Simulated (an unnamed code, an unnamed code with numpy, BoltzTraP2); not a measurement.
# Carriers in GeBr2 (invented, CdI2 type), part 2 of 2

How do electrons and holes move in GeBr2 (invented, CdI2 type)? Find the band edges, their curvature and the transport coefficients against doping.

unnamed code; DFT LDA, scalar-relativistic, plane waves, PAW.

So far, gap on the ground-state mesh (eV): step 2 (a first look on a coarse mesh) 1.88; step 3 (rough relaxation) 1.88; step 4 (relaxation) 1.85; step 5 (tighter thresholds) 1.85; step 7 (effective masses) 1.85.

**9. The same bands in BoltzTraP2**

A public code on the same bands checks the own sums.

This step: DFT LDA, scalar-relativistic, plane waves, PAW; rigid bands, constant relaxation time (BoltzTraP2 26.3.1).

Launch:

```sh
> btp2 -vv -n 2 interpolate -m 5 -e -0.1 -E 0.1 boltztrap.boltztrap
> btp2 -vv -n 2 integrate interpolation.bt2 200:900:200
```

Wall time 4.8 s (2 threads of Arm Neoverse V2, shared host); peak memory 0.5 GiB.

Resolved: 1.6 or more steps of the interpolation mesh to the thermal or Fermi wavevector, and some 400 points in the thermal shell; interpolated between the rows of .condtens and .halltens to the stated doping; y agrees with x. Transport, by row, the first 40 of 48 rows:

```csv
T (K),"doping (cm^-3, + holes)",mu - E_VBM (eV),S x (uV/K),S z (uV/K),sigma/tau x (1/(Ω m s)),sigma/tau z (1/(Ω m s)),kappa_e/tau x (W/(m K s)),kappa_e/tau z (W/(m K s)),"R_H xyz, B along z (cm³/C)",resolved by the mesh
200,-1.00e21,2.419,-22,-30.2,6.45e19,4.41e18,2.67e14,2.63e13,-0.00447,no
200,-3.00e20,2.173,-34.5,-8.4,2.77e19,3.23e18,1.03e14,1.51e13,-0.0175,no
200,-1.00e20,2.033,-74.1,-36.5,9.65e18,1.71e18,4.22e13,8.61e12,-0.0607,no
200,-3.00e19,1.937,-94.4,-74.4,3.42e18,6.49e17,1.17e13,2.99e12,-0.193,no
200,-1.00e19,1.889,-131.8,-139.9,1.05e18,2.40e17,5.37e12,8.73e11,-0.662,no
200,-1.00e18,1.835,-315.1,-325.2,1.22e17,2.43e16,3.85e11,8.65e10,-5.8,no
200,1.00e18,0.0667,659.6,570.8,1.82e16,3.91e16,8.60e10,1.81e11,6.89,yes
200,1.00e19,0.0261,461.7,377.7,1.86e17,3.85e17,8.68e11,1.75e12,0.68,yes
200,3.00e19,0.0055,368,291.7,5.82e17,1.13e18,2.63e12,4.99e12,0.222,yes
200,1.00e20,-0.0201,267,205.9,2.14e18,3.57e18,8.91e12,1.53e13,0.063,no
200,3.00e20,-0.0493,176.5,142.3,7.26e18,9.62e18,2.84e13,3.96e13,0.0191,no
200,1.00e21,-0.0977,90.2,71,2.60e19,2.78e19,1.14e14,1.20e14,0.00478,no
400,-1.00e21,2.41,-29.3,-75.2,5.98e19,5.17e18,5.92e14,7.65e13,-0.00454,yes
400,-3.00e20,2.165,-52.7,-20.5,2.45e19,3.08e18,2.21e14,2.67e13,-0.0193,no
400,-1.00e20,2.023,-87.7,-66.3,9.41e18,1.65e18,8.41e13,1.36e13,-0.0612,no
400,-3.00e19,1.923,-145.8,-133.6,3.08e18,6.07e17,2.52e13,4.56e12,-0.207,no
400,-1.00e19,1.865,-224.5,-214.2,1.05e18,2.17e17,8.43e12,1.51e12,-0.628,no
400,-1.00e18,1.776,-412.4,-406.8,1.08e17,2.23e16,8.37e11,1.48e11,-6.21,no
400,1.00e18,0.1843,740.7,693.7,2.39e16,3.05e16,1.77e11,2.13e11,4.89,yes
400,1.00e19,0.1046,542.3,495.9,2.39e17,3.04e17,1.78e12,2.13e12,0.488,yes
400,3.00e19,0.066,447.8,402.5,7.21e17,9.07e17,5.37e12,6.33e12,0.162,yes
400,1.00e20,0.022,344.4,302.6,2.44e18,2.97e18,1.82e13,2.06e13,0.0475,yes
400,3.00e20,-0.0226,251.2,216.1,7.52e18,8.52e18,5.64e13,5.93e13,0.015,yes
400,1.00e21,-0.085,155.8,129.6,2.58e19,2.56e19,2.04e14,1.87e14,0.00372,yes
600,-1.00e21,2.399,-43.7,-113,5.89e19,6.14e18,8.85e14,1.43e14,-0.00447,yes
600,-3.00e20,2.155,-74.8,-40,2.37e19,2.92e18,3.22e14,4.02e13,-0.0194,yes
600,-1.00e20,2.009,-121.6,-94.2,9.10e18,1.52e18,1.19e14,1.65e13,-0.0612,no
600,-3.00e19,1.9,-196.4,-175.4,2.93e18,5.47e17,3.62e13,5.47e12,-0.208,yes
600,-1.00e19,1.827,-280.7,-262.1,1.00e18,1.94e17,1.20e13,1.85e12,-0.625,yes
600,-1.00e18,1.701,-473.7,-456.9,1.02e17,1.99e16,1.20e12,1.85e11,-6.25,yes
600,1.00e18,0.3185,786.2,749.1,2.48e16,2.61e16,2.49e11,2.38e11,3.5,yes
600,1.00e19,0.1992,587.9,550.9,2.48e17,2.61e17,2.50e12,2.38e12,0.349,yes
600,3.00e19,0.1419,493.3,456.7,7.46e17,7.79e17,7.52e12,7.12e12,0.116,yes
600,1.00e20,0.0778,389.9,354.3,2.50e18,2.57e18,2.52e13,2.36e13,0.0341,yes
600,3.00e20,0.0159,296.2,263.1,7.54e18,7.51e18,7.65e13,6.94e13,0.0108,yes
600,1.00e21,-0.0632,196.9,168.7,2.53e19,2.32e19,2.61e14,2.22e14,0.0026,yes
800,-1.00e21,2.385,-60.1,-142.3,5.80e19,7.12e18,1.14e15,2.19e14,-0.0044,yes
800,-3.00e20,2.142,-97.5,-71.7,2.30e19,2.81e18,4.08e14,6.41e13,-0.0193,yes
800,-1.00e20,1.988,-154.1,-123,8.73e18,1.37e18,1.48e14,2.11e13,-0.061,no
800,-3.00e19,1.868,-237.2,-209.4,2.79e18,4.86e17,4.55e13,6.50e12,-0.207,yes
```

Where its mesh resolves the carriers it lies within 2 µV/K of the own sums, in the mean over directions.

**10. Transport again, with the gap or the interpolation changed**

Another number of star functions tests whether the interpolation has settled.

This step: DFT LDA, scalar-relativistic, plane waves, PAW (unnamed code with numpy post-processing).

Numbers from this step:

```yaml
electron_density_of_states_mass_at_300_k: 0.401 m_e, all valleys; rough where light
```

Mean of the diagonal. Table of Seebeck coefficient by n-type doping:

```csv
n-type doping (cm^-3),300 K (μV/K),600 K (μV/K),900 K (μV/K)
1.0e17,-570,-667,-728
1.0e18,-373,-469,-530
3.0e18,-281,-375,-436
1.0e19,-187,-275,-334
3.0e19,-,-190,-245
1.0e20,-59.2,-112,-159
3.0e20,-31.3,-63.1,-103
1.0e21,-30.6,-66.8,-97.2
```

Mean of the diagonal. Seebeck coefficient against p-type doping:

```csv
p-type doping (cm^-3),300 K (μV/K),600 K (μV/K),900 K (μV/K)
1.0e17,886,972,1012
1.0e18,688,774,815
3.0e18,593,679,720
1.0e19,490,576,617
3.0e19,396,481,522
1.0e20,296,378,418
3.0e20,207,285,324
1.0e21,119,187,223
```

Settings: bands on 18×18×10 points, 764 star functions (2 a point), sums on 72×72×40; no shift of the gap.

For p-type 1e18 cm⁻³ at 900 K the Seebeck coefficient goes from 815 to 815 µV/K.

**11. Results**

```yaml
gap: 1.855 eV, direct
valence_band_maximum: A
conduction_band_minimum: A
electron_masses_m: 0.234, 0.234, 0.975
hole_masses_m: 0.491, 4.23, 4.23
seebeck_coefficient_at_300_k_n_type_1e19_cm_minus3_x_y_z: -190, -190, -182 µV/K
seebeck_coefficient_at_300_k_p_type_1e19_cm_minus3_x_y_z: 510, 510, 451 µV/K
```

In words: GeBr2 (invented, CdI2 type) has a direct gap of 1.85 eV at this level, from A to A, with conductivity masses of 0.31 mₑ (from the curvature) for electrons and 1.2 mₑ for holes. The conduction valley is strongly anisotropic: its heaviest mass is 4.2 times its lightest. At 1e20 cm⁻³ and 300 K the power factor over τ is larger for holes, by a factor of 8.5; equal relaxation times are assumed, which favours heavy bands. BoltzTraP2 and the finer own interpolation differ by 0 µV/K in the median over 11 shared points, 1 at most. Between 1e17 and 1e18 cm⁻³ the Seebeck coefficient of holes falls by 198 µV/K, the (k/e) ln 10 = 198 µV/K a decade of a non-degenerate gas. Semilocal functionals usually give gaps that are too small, and light masses that are too light along with them. Spin–orbit coupling is left out, which can shift and split bands of the heavier elements. The structure was built on a prototype and is not known to exist; its stability against other structures was not tested. If the crystal is layered, the relaxed spacing and all that follows from it lack the dispersion forces that bind the layers.

[Launcher and loader lines and one remark on files are left out of these logs.]

[Logs are printed without paths, hosts, clocks, repeated set-up lines and the standing remarks that a program may print on its own settings, such as how far it seeks lower states.]

[Hosts, paths, dates, database ids (printed as entryN), source tags and the programs' standing remarks are cut or masked in the printed files.]
